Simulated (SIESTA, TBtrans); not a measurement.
**Transport through 5 atomic layers of GaAs(001), As-terminated, between Pt(100) leads (relaxed at zero bias, lead layers held)**

Aim: how much does the transmission of 5 atomic layers of GaAs(001), As-terminated, between Pt(100) leads (relaxed at zero bias, lead layers held) hang on the level of theory, and what does each level cost? The current runs along the third cell vector; the first and last atoms are layers of the leads.

Main program and level: SIESTA 5.4.2 and TBtrans 5.4.2; PBE, numerical atomic orbitals (DZP), PseudoDojo norm-conserving files converted to PSML; other levels are named step by step, in the first sound run; inputs show where later runs differ.

Most raw output is cut from this account.

**1. The starting structure**

The cell holds 31 atoms: 26 Pt, 3 As and 2 Ga. Its edges and angles: a = 3.970 Å, b = 3.970 Å, c = 33.143 Å, α = 90.0°, β = 90.0°, γ = 90.0°. Regions: left electrode layer, 8 atoms (8 Pt); scattering region, 15 atoms (10 Pt, 3 As and 2 Ga); right electrode layer, 8 atoms (8 Pt). The structure's axis is c.

**2. Relaxing the channel**

The cell was put together by a script, and a conductance hangs on how the channel binds, so the channel relaxes first, in a cell of fixed length. The input lists the atoms that are held; the electrode layers are among them, since they must match the electrode run.

The input, RELAX.fdf:

```
SystemLabel RELAX
NumberOfAtoms 31
NumberOfSpecies 3
%block ChemicalSpeciesLabel
  1 78 Pt
  2 33 As
  3 31 Ga
%endblock ChemicalSpeciesLabel
LatticeConstant 1.0 Ang
%block LatticeVectors
  3.970000 0.000000 0.000000
  0.000000 3.970000 0.000000
  0.000000 0.000000 33.142624
%endblock LatticeVectors
AtomicCoordinatesFormat Ang
%block AtomicCoordinatesAndAtomicSpecies
  0.000000 0.000000 0.992500 1
  1.985000 1.985000 0.992500 1
  1.985000 0.000000 2.977500 1
  0.000000 1.985000 2.977500 1
  0.000000 0.000000 4.962500 1
  1.985000 1.985000 4.962500 1
  1.985000 0.000000 6.947500 1
  0.000000 1.985000 6.947500 1
  0.000000 0.000000 8.932500 1
  1.985000 1.985000 8.932500 1
  1.985000 0.000000 10.917500 1
  0.000000 1.985000 10.917500 1
  0.000000 0.000000 12.642804 2
  1.985000 0.000000 14.110808 3
  1.985000 1.985000 15.578812 2
  0.000000 1.985000 17.046816 3
  0.000000 0.000000 18.514819 2
  1.985000 0.000000 20.240124 1
  0.000000 1.985000 20.240124 1
  0.000000 0.000000 22.225124 1
  1.985000 1.985000 22.225124 1
  1.985000 0.000000 24.210124 1
  0.000000 1.985000 24.210124 1
  0.000000 0.000000 26.195124 1
  1.985000 1.985000 26.195124 1
  1.985000 0.000000 28.180124 1
  0.000000 1.985000 28.180124 1
  0.000000 0.000000 30.165124 1
  1.985000 1.985000 30.165124 1
  1.985000 0.000000 32.150124 1
  0.000000 1.985000 32.150124 1
%endblock AtomicCoordinatesAndAtomicSpecies
XC.Functional GGA
XC.Authors PBE
PAO.BasisSize DZP
PAO.EnergyShift 0.01 Ry
PAO.SplitNorm 0.15
Mesh.Cutoff 200 Ry
ElectronicTemperature 1200 K
Spin non-polarized
MaxSCFIterations 100
SCF.MustConverge false
SCF.DM.Tolerance 0.001
SCF.H.Tolerance 0.01 eV
SCF.Mixer.Method Pulay
SCF.Mixer.Weight 0.1
SCF.Mixer.History 8
WriteMullikenPop 1
%block kgrid.MonkhorstPack
  4 0 0 0.0
  0 4 0 0.0
  0 0 1 0.0
%endblock kgrid.MonkhorstPack
Diag.ParallelOverK true
MD.TypeOfRun Broyden
MD.Steps 14
MD.MaxForceTol 0.1 eV/Ang
MD.MaxDispl 0.15 Ang
Geometry.Must.Converge false
WriteForces true
WriteMDXmol true
%block Geometry.Constraints
  atom [1 -- 8]
  atom [24 -- 31]
%endblock Geometry.Constraints
```

The run is started by

```bash
OMP_NUM_THREADS=1 mpirun -n 4 siesta RELAX.fdf > relax.out
```

It took 7.5 min on 4 MPI ranks of Arm Neoverse V1, shared host; peak memory 1.2 GiB.

Relaxation path:

| step | energy less that of the first step (eV) |
| --- | --- |
| 1 | 0.0000 |
| 2 | -0.1404 |
| 3 | -0.3031 |
| 4 | -0.3093 |
| 5 | -0.3211 |

The atoms that moved most (Å):

| atom | dx | dy | dz | length |
| --- | --- | --- | --- | --- |
| As13 | 0.000 | 0.000 | -0.104 | 0.104 |
| As17 | 0.000 | 0.000 | 0.102 | 0.102 |
| Pt12 | 0.000 | 0.000 | 0.077 | 0.077 |
| Pt18 | 0.000 | 0.000 | -0.074 | 0.074 |
| Pt19 | 0.000 | 0.000 | 0.066 | 0.066 |
| Pt11 | 0.000 | 0.000 | -0.064 | 0.064 |
| Pt21 | 0.000 | 0.000 | 0.045 | 0.045 |
| Pt10 | 0.000 | 0.000 | -0.040 | 0.040 |

Final coordinates:

```cif
data_structure
_symmetry_space_group_name_H-M 'P 1'
_symmetry_Int_Tables_number 1
_cell_length_a 3.9700
_cell_length_b 3.9700
_cell_length_c 33.1426
_cell_angle_alpha 90.000
_cell_angle_beta 90.000
_cell_angle_gamma 90.000
_cell_volume 522.36
loop_
_atom_site_label
_atom_site_type_symbol
_atom_site_fract_x
_atom_site_fract_y
_atom_site_fract_z
_atom_site_occupancy
Pt1 Pt 0.00000 0.00000 0.02995 1
Pt2 Pt 0.50000 0.50000 0.02995 1
Pt3 Pt 0.50000 0.00000 0.08984 1
Pt4 Pt 0.00000 0.50000 0.08984 1
Pt5 Pt 0.00000 0.00000 0.14973 1
Pt6 Pt 0.50000 0.50000 0.14973 1
Pt7 Pt 0.50000 0.00000 0.20962 1
Pt8 Pt 0.00000 0.50000 0.20962 1
Pt9 Pt 0.00000 0.00000 0.26989 1
Pt10 Pt 0.50000 0.50000 0.26832 1
Pt11 Pt 0.50000 0.00000 0.32749 1
Pt12 Pt 0.00000 0.50000 0.33174 1
As13 As 0.00000 0.00000 0.37834 1
Ga14 Ga 0.50000 0.00000 0.42637 1
As15 As 0.50000 0.50000 0.47012 1
Ga16 Ga 0.00000 0.50000 0.51379 1
As17 As 0.00000 0.00000 0.56172 1
Pt18 Pt 0.50000 0.00000 0.60845 1
Pt19 Pt 0.00000 0.50000 0.61269 1
Pt20 Pt 0.00000 0.00000 0.67038 1
Pt21 Pt 0.50000 0.50000 0.67194 1
Pt22 Pt 0.50000 0.00000 0.73109 1
Pt23 Pt 0.00000 0.50000 0.73051 1
Pt24 Pt 0.00000 0.00000 0.79038 1
Pt25 Pt 0.50000 0.50000 0.79038 1
Pt26 Pt 0.50000 0.00000 0.85027 1
Pt27 Pt 0.00000 0.50000 0.85027 1
Pt28 Pt 0.00000 0.00000 0.91016 1
Pt29 Pt 0.50000 0.50000 0.91016 1
Pt30 Pt 0.50000 0.00000 0.97005 1
Pt31 Pt 0.00000 0.50000 0.97005 1
```

Numbers from this step:

```
free energy                            : -105180.7522 eV
Fermi energy                           : -2.377 eV
orbitals                               : 584
largest force component on a free atom : 0.09346 eV/Å
geometry steps                         : 6
```

The path lists 5 of the run's 6 geometries; the energy of the last one is missing from the table. From the first geometry to the last the energy changes by -0.324 eV.

**3. One principal layer of the lead**

This step: PBE, numerical atomic orbitals (DZP), PseudoDojo norm-conserving files converted to PSML; periodic bulk run (SIESTA 5.4.2).

System of this step: principal layer of the lead. The cell holds 8 atoms: 8 Pt. Cell: a = 3.970 Å, b = 3.970 Å, c = 7.940 Å, α = 90.0°, β = 90.0°, γ = 90.0°. The structure's axis is c.

The half-infinite leads enter through self-energies, which come from the Hamiltonian of one bulk principal layer. This run also gives the lead's Fermi level, to which the junction is matched.

The input, ELEC.fdf:

```
SystemLabel ELEC
NumberOfAtoms 8
NumberOfSpecies 3
%block ChemicalSpeciesLabel
  1 78 Pt
  2 33 As
  3 31 Ga
%endblock ChemicalSpeciesLabel
LatticeConstant 1.0 Ang
%block LatticeVectors
  3.970000 0.000000 0.000000
  0.000000 3.970000 0.000000
  0.000000 0.000000 7.940000
%endblock LatticeVectors
AtomicCoordinatesFormat Ang
%block AtomicCoordinatesAndAtomicSpecies
  0.000000 0.000000 0.992500 1
  1.985000 1.985000 0.992500 1
  1.985000 0.000000 2.977500 1
  0.000000 1.985000 2.977500 1
  0.000000 0.000000 4.962500 1
  1.985000 1.985000 4.962500 1
  1.985000 0.000000 6.947500 1
  0.000000 1.985000 6.947500 1
%endblock AtomicCoordinatesAndAtomicSpecies
XC.Functional GGA
XC.Authors PBE
PAO.BasisSize DZP
PAO.EnergyShift 0.01 Ry
PAO.SplitNorm 0.15
Mesh.Cutoff 300 Ry
ElectronicTemperature 300 K
Spin non-polarized
MaxSCFIterations 200
SCF.MustConverge true
SCF.DM.Tolerance 0.0001
SCF.H.Tolerance 0.001 eV
SCF.Mixer.Method Pulay
SCF.Mixer.Weight 0.05
SCF.Mixer.History 10
WriteMullikenPop 1
%block kgrid.MonkhorstPack
  8 0 0 0.0
  0 8 0 0.0
  0 0 12 0.0
%endblock kgrid.MonkhorstPack
Diag.ParallelOverK true
TS.HS.Save true
TS.DE.Save true
```

The run is started by

```bash
OMP_NUM_THREADS=1 mpirun -n 4 siesta ELEC.fdf > periodic.lead.out
```

Wall time 26 s (4 MPI ranks); peak memory 0.84 GiB.

Numbers from this step:

```yaml
free_energy: -28419.9113 eV
fermi_energy: -2.060 eV
orbitals: 152
largest_coupling_past_the_next_principal_layer: 0 eV
```

SIESTA lists orbital radii in bohr. The longest on the lead's atoms, 6.39 bohr, is 3.38 Å, so two such orbitals overlap up to 6.77 Å; the nearest atoms of layers two apart are 10.12 Å apart. The projectors of the pseudopotentials let the Hamiltonian reach a little farther than the overlap.

The open system couples each principal layer to its neighbours alone. The stored Hamiltonian has no element past the next layer.

**4. The junction at zero bias, case PBE, DZP, periodic**

This step: PBE, numerical atomic orbitals (DZP), PseudoDojo norm-conserving files converted to PSML; periodic run of the junction (SIESTA 5.4.2).

System of this step: 5 atomic layers of GaAs(001), As-terminated, between Pt(100) leads as built, then relaxed. The cell holds 31 atoms: 26 Pt, 3 As and 2 Ga. Its edges and angles: a = 3.970 Å, b = 3.970 Å, c = 33.143 Å, α = 90.0°, β = 90.0°, γ = 90.0°. Regions: left electrode layer, 8 atoms (8 Pt); scattering region, 15 atoms (10 Pt, 3 As and 2 Ga); right electrode layer, 8 atoms (8 Pt). The structure's axis is c.

The junction runs as a periodic cell, and its Hamiltonian is saved for the transmission.

The input, DEV.fdf:

```
SystemLabel DEV
NumberOfAtoms 31
NumberOfSpecies 3
%block ChemicalSpeciesLabel
  1 78 Pt
  2 33 As
  3 31 Ga
%endblock ChemicalSpeciesLabel
LatticeConstant 1.0 Ang
%block LatticeVectors
  3.970000 0.000000 0.000000
  0.000000 3.970000 0.000000
  0.000000 0.000000 33.142624
%endblock LatticeVectors
AtomicCoordinatesFormat Ang
%block AtomicCoordinatesAndAtomicSpecies
  0.000000 0.000000 0.992500 1
  1.985000 1.985000 0.992500 1
  1.985000 0.000000 2.977500 1
  0.000000 1.985000 2.977500 1
  0.000000 0.000000 4.962500 1
  1.985000 1.985000 4.962500 1
  1.985000 0.000000 6.947500 1
  0.000000 1.985000 6.947500 1
  0.000000 0.000000 8.944893 1
  1.985000 1.985000 8.892939 1
  1.985000 0.000000 10.853846 1
  0.000000 1.985000 10.994607 1
  -0.000000 -0.000000 12.539251 2
  1.985000 0.000000 14.131068 3
  1.985000 1.985000 15.580886 2
  -0.000000 1.985000 17.028188 3
  -0.000000 -0.000000 18.616760 2
  1.985000 0.000000 20.165675 1
  0.000000 1.985000 20.306018 1
  0.000000 0.000000 22.218155 1
  1.985000 1.985000 22.269993 1
  1.985000 -0.000000 24.230332 1
  0.000000 1.985000 24.211135 1
  0.000000 0.000000 26.195124 1
  1.985000 1.985000 26.195124 1
  1.985000 0.000000 28.180124 1
  0.000000 1.985000 28.180124 1
  0.000000 0.000000 30.165124 1
  1.985000 1.985000 30.165124 1
  1.985000 0.000000 32.150124 1
  0.000000 1.985000 32.150124 1
%endblock AtomicCoordinatesAndAtomicSpecies
XC.Functional GGA
XC.Authors PBE
PAO.BasisSize DZP
PAO.EnergyShift 0.01 Ry
PAO.SplitNorm 0.15
Mesh.Cutoff 300 Ry
ElectronicTemperature 300 K
Spin non-polarized
MaxSCFIterations 200
SCF.MustConverge true
SCF.DM.Tolerance 0.0001
SCF.H.Tolerance 0.001 eV
SCF.Mixer.Method Pulay
SCF.Mixer.Weight 0.05
SCF.Mixer.History 10
WriteMullikenPop 1
%block kgrid.MonkhorstPack
  8 0 0 0.0
  0 8 0 0.0
  0 0 2 0.0
%endblock kgrid.MonkhorstPack
%block TS.Elecs
  Left
  Right
%endblock TS.Elecs
%block TS.Elec.Left
  HS ELEC.TSHS
  DM-init bulk
  chemical-potential Left
  semi-inf-direction -A3
  electrode-position 1
  bulk true
  Eta 0.0001 eV
  Out-of-core true
  tbt.Out-of-core false
%endblock TS.Elec.Left
%block TS.Elec.Right
  HS ELEC.TSHS
  DM-init bulk
  chemical-potential Right
  semi-inf-direction +A3
  electrode-position end -1
  bulk true
  Eta 0.0001 eV
  Out-of-core true
  tbt.Out-of-core false
%endblock TS.Elec.Right
%block TS.ChemPots
  Left
  Right
%endblock TS.ChemPots
%block TS.ChemPot.Left
  mu V/2
  contour.eq
    begin
      C-Left
      T-Left
    end
%endblock TS.ChemPot.Left
%block TS.Contour.C-Left
  part circle
  from -120.0 eV + V/2 to -10 kT + V/2
  points 40
  method g-legendre
%endblock TS.Contour.C-Left
%block TS.Contour.T-Left
  part tail
  from prev to inf
  points 10
  method g-fermi
%endblock TS.Contour.T-Left
%block TS.ChemPot.Right
  mu -V/2
  contour.eq
    begin
      C-Right
      T-Right
    end
%endblock TS.ChemPot.Right
%block TS.Contour.C-Right
  part circle
  from -120.0 eV - V/2 to -10 kT - V/2
  points 40
  method g-legendre
%endblock TS.Contour.C-Right
%block TS.Contour.T-Right
  part tail
  from prev to inf
  points 10
  method g-fermi
%endblock TS.Contour.T-Right
TS.Elecs.Neglect.Principal true
TS.Contours.Eq.Pole 2.5 eV
%block TS.Contours.nEq
  neq
%endblock TS.Contours.nEq
%block TS.Contour.nEq.neq
  part line
  from -|V|/2 - 5 kT to |V|/2 + 5 kT
  delta 0.02 eV
  method mid-rule
%endblock TS.Contour.nEq.neq
Diag.ParallelOverK true
SaveElectrostaticPotential true
DM.UseSaveDM true
SolutionMethod diagon
TS.HS.Save true
```

The run is started by

```bash
OMP_NUM_THREADS=1 mpirun -n 4 siesta DEV.fdf > periodic.scf0.out
```

Elapsed: 11 min, on 4 MPI ranks; peak memory 1.5 GiB.

Numbers from this step:

* free energy: -105180.2358 eV
* Fermi energy: -2.377 eV
* orbitals: 584
* lead step: -1.44e-4 eV

This run is periodic; the leads' self-energies come in only at the next step. Counted from each run's Fermi level, the end layer's on-site energies lie 1.4e-4 eV from those of the bulk electrode, a small step on average.

**5. T(E) at 0 V, case PBE, DZP, periodic**

This step: PBE, numerical atomic orbitals (DZP), PseudoDojo norm-conserving files converted to PSML; Hamiltonian of the periodic cell between leads' self-energies (TBtrans 5.4.2).

With the Hamiltonian fixed, the transmission follows on an energy grid along the real axis; no further self-consistency is needed.

The input, TBT.fdf:

```
TS.Voltage 0 eV
TBT.HS DEV.TSHS
%block TBT.k
  14 0 0 0.0
  0 14 0 0.0
  0 0 1 0.0
%endblock TBT.k
%block TBT.Contour.line
  from -1.02 eV to 1.02 eV
  delta 0.04 eV
  method mid-rule
%endblock TBT.Contour.line
TBT.T.Bulk true
TBT.DOS.Gf true
TBT.T.Eig 0
TBT.Elecs.Eta 0.0001 eV
%include DEV.fdf
```

The run is started by

```bash
OMP_NUM_THREADS=1 mpirun -n 4 tbtrans TBT.fdf > periodic.tbt0.out
```

Elapsed: 8.3 min, on 4 MPI ranks; peak memory 0.23 GiB.

This step gave:

```
transmission at the Fermi level : 0.5253
open channels of the lead       : 4.118
conductance                     : 0.5192 G₀
conductance per area            : 2.55e14 S/m²
```

One spin. Transmission against energy, zero at the Fermi level:

| energy (eV) | transmission |
| --- | --- |
| -1.000 | 0.365 |
| -0.920 | 0.393 |
| -0.880 | 0.391 |
| -0.800 | 0.472 |
| -0.720 | 0.479 |
| -0.640 | 0.486 |
| -0.600 | 0.517 |
| -0.520 | 0.521 |
| -0.440 | 0.489 |
| -0.360 | 0.554 |
| -0.320 | 0.558 |
| -0.280 | 0.580 |
| -0.240 | 0.547 |
| -0.160 | 0.548 |
| -0.120 | 0.539 |
| -0.040 | 0.492 |
| 0.000 | 0.525 |
| 0.040 | 0.533 |
| 0.120 | 0.506 |
| 0.160 | 0.504 |
| 0.240 | 0.471 |
| 0.320 | 0.538 |
| 0.360 | 0.449 |
| 0.440 | 0.430 |
| 0.520 | 0.452 |
| 0.600 | 0.456 |
| 0.640 | 0.471 |
| 0.720 | 0.489 |
| 0.800 | 0.509 |
| 0.880 | 0.499 |
| 0.920 | 0.495 |
| 1.000 | 0.538 |

At the mean Fermi level; k in fractions of b1, b2. Transmission by k, the first 40 of 100 rows:

| k1 | k2 | weight | t |
| --- | --- | --- | --- |
| -0.4286 | 0 | 0.0102 | 0.8046 |
| -0.3571 | 0 | 0.0102 | 0.7912 |
| -0.2857 | 0 | 0.0102 | 0.8114 |
| -0.2143 | 0 | 0.0102 | 0.9225 |
| -0.1429 | 0 | 0.0102 | 0.8256 |
| -0.07143 | 0 | 0.0102 | 0.916 |
| 0 | 0 | 0.005102 | 1.193 |
| 0.5 | 0 | 0.005102 | 0.8248 |
| -0.4286 | 0.07143 | 0.0102 | 1.061 |
| -0.3571 | 0.07143 | 0.0102 | 1.091 |
| -0.2857 | 0.07143 | 0.0102 | 1.077 |
| -0.2143 | 0.07143 | 0.0102 | 0.6774 |
| -0.1429 | 0.07143 | 0.0102 | 0.1194 |
| -0.07143 | 0.07143 | 0.0102 | 0.8903 |
| 0 | 0.07143 | 0.0102 | 0.8963 |
| 0.07143 | 0.07143 | 0.0102 | 0.8903 |
| 0.1429 | 0.07143 | 0.0102 | 0.1194 |
| 0.2143 | 0.07143 | 0.0102 | 0.6774 |
| 0.2857 | 0.07143 | 0.0102 | 1.077 |
| 0.3571 | 0.07143 | 0.0102 | 1.091 |
| 0.4286 | 0.07143 | 0.0102 | 1.061 |
| 0.5 | 0.07143 | 0.0102 | 1.029 |
| -0.4286 | 0.1429 | 0.0102 | 0.5376 |
| -0.3571 | 0.1429 | 0.0102 | 0.2848 |
| -0.2857 | 0.1429 | 0.0102 | 0.8081 |
| -0.2143 | 0.1429 | 0.0102 | 0.8626 |
| -0.1429 | 0.1429 | 0.0102 | 0.2876 |
| -0.07143 | 0.1429 | 0.0102 | 0.1181 |
| 0 | 0.1429 | 0.0102 | 0.817 |
| 0.07143 | 0.1429 | 0.0102 | 0.1181 |
| 0.1429 | 0.1429 | 0.0102 | 0.2876 |
| 0.2143 | 0.1429 | 0.0102 | 0.8626 |
| 0.2857 | 0.1429 | 0.0102 | 0.8081 |
| 0.3571 | 0.1429 | 0.0102 | 0.2848 |
| 0.4286 | 0.1429 | 0.0102 | 0.5376 |
| 0.5 | 0.1429 | 0.0102 | 0.5004 |
| -0.4286 | 0.2143 | 0.0102 | 0.1034 |
| -0.3571 | 0.2143 | 0.0102 | 0.1274 |
| -0.2857 | 0.2143 | 0.0102 | 0.5924 |
| -0.2143 | 0.2143 | 0.0102 | 1.022 |

Mulliken DOS an atom, one spin over height of the atomic layer and energy from the Fermi level.

Ten even steps from '0' (0.09 states/eV) to '9' (1.23 states/eV), each cell a mean:
```
0000000000
0000000000
0000000000
1000000001
0000000000
1100000110
1100000111
3210001233
3200000234
5200000246
6300000357
7300000369
8300000379
8400000479
7400000467
6300000365
6300000365
6300000365
5300000353
5300000453
5400000454
5400000454
```
Columns: height of the atomic layer (Å) from 8.92 to 24.2 (not evenly spaced); rows upwards: energy from the Fermi level (eV) from -1 to 1.

One spin. Table of open channels of the lead by energy, zero at the Fermi level:

| energy (eV) | open channels of the lead |
| --- | --- |
| -1.000 | 3.94 |
| -0.920 | 3.94 |
| -0.880 | 3.98 |
| -0.800 | 3.92 |
| -0.720 | 4.00 |
| -0.640 | 4.12 |
| -0.600 | 4.26 |
| -0.520 | 4.26 |
| -0.440 | 4.26 |
| -0.360 | 4.38 |
| -0.320 | 4.53 |
| -0.240 | 4.79 |
| -0.160 | 4.99 |
| -0.120 | 4.89 |
| -0.040 | 4.44 |
| 0.000 | 4.12 |
| 0.040 | 3.74 |
| 0.120 | 3.07 |
| 0.160 | 2.80 |
| 0.240 | 2.45 |
| 0.320 | 2.37 |
| 0.360 | 1.88 |
| 0.440 | 1.87 |
| 0.520 | 1.58 |
| 0.600 | 1.62 |
| 0.640 | 1.70 |
| 0.720 | 1.78 |
| 0.800 | 1.70 |
| 0.880 | 1.70 |
| 0.920 | 1.70 |
| 1.000 | 1.70 |

One spin; device region. The density of states, device by energy, zero at the Fermi level; read off at these points:

| energy (eV) | density of states, device (states/eV) |
| --- | --- |
| -1.000 | 7.08 |
| -0.960 | 7.44 |
| -0.920 | 6.68 |
| -0.800 | 6.82 |
| -0.720 | 6.68 |
| -0.600 | 7.48 |
| -0.560 | 8.38 |
| -0.520 | 7.72 |
| -0.440 | 7.39 |
| -0.320 | 8.74 |
| -0.240 | 9.78 |
| -0.200 | 10.00 |
| -0.160 | 9.37 |
| -0.040 | 8.73 |
| 0.000 | 7.78 |
| 0.040 | 7.65 |
| 0.160 | 6.19 |
| 0.240 | 5.53 |
| 0.320 | 5.69 |
| 0.440 | 3.17 |
| 0.520 | 2.81 |
| 0.600 | 2.47 |
| 0.720 | 2.79 |
| 0.800 | 2.40 |
| 0.920 | 2.16 |
| 1.000 | 2.54 |

The conductance is 0.519 G0. By hand: With G0 = 2e²/h = 77.48 µS, G = 0.519 × 77.48 µS = 40.2 µS, a resistance of 24.9 kΩ a cell. Per area that is a resistance of 0.00392 Ω µm², or 3.42 fΩ m² once the contact resistance of the lead's 4.101 channels (thermal mean) is taken off.

(Part 1 of 2 ends here.)

[Logs are printed without paths, hosts, clocks, repeated set-up lines and the standing remarks that a program may print on its own settings, such as how far it seeks lower states.]

[Hosts, paths, dates, database ids (printed as entryN), source tags and the programs' standing remarks are cut or masked in the printed files.]
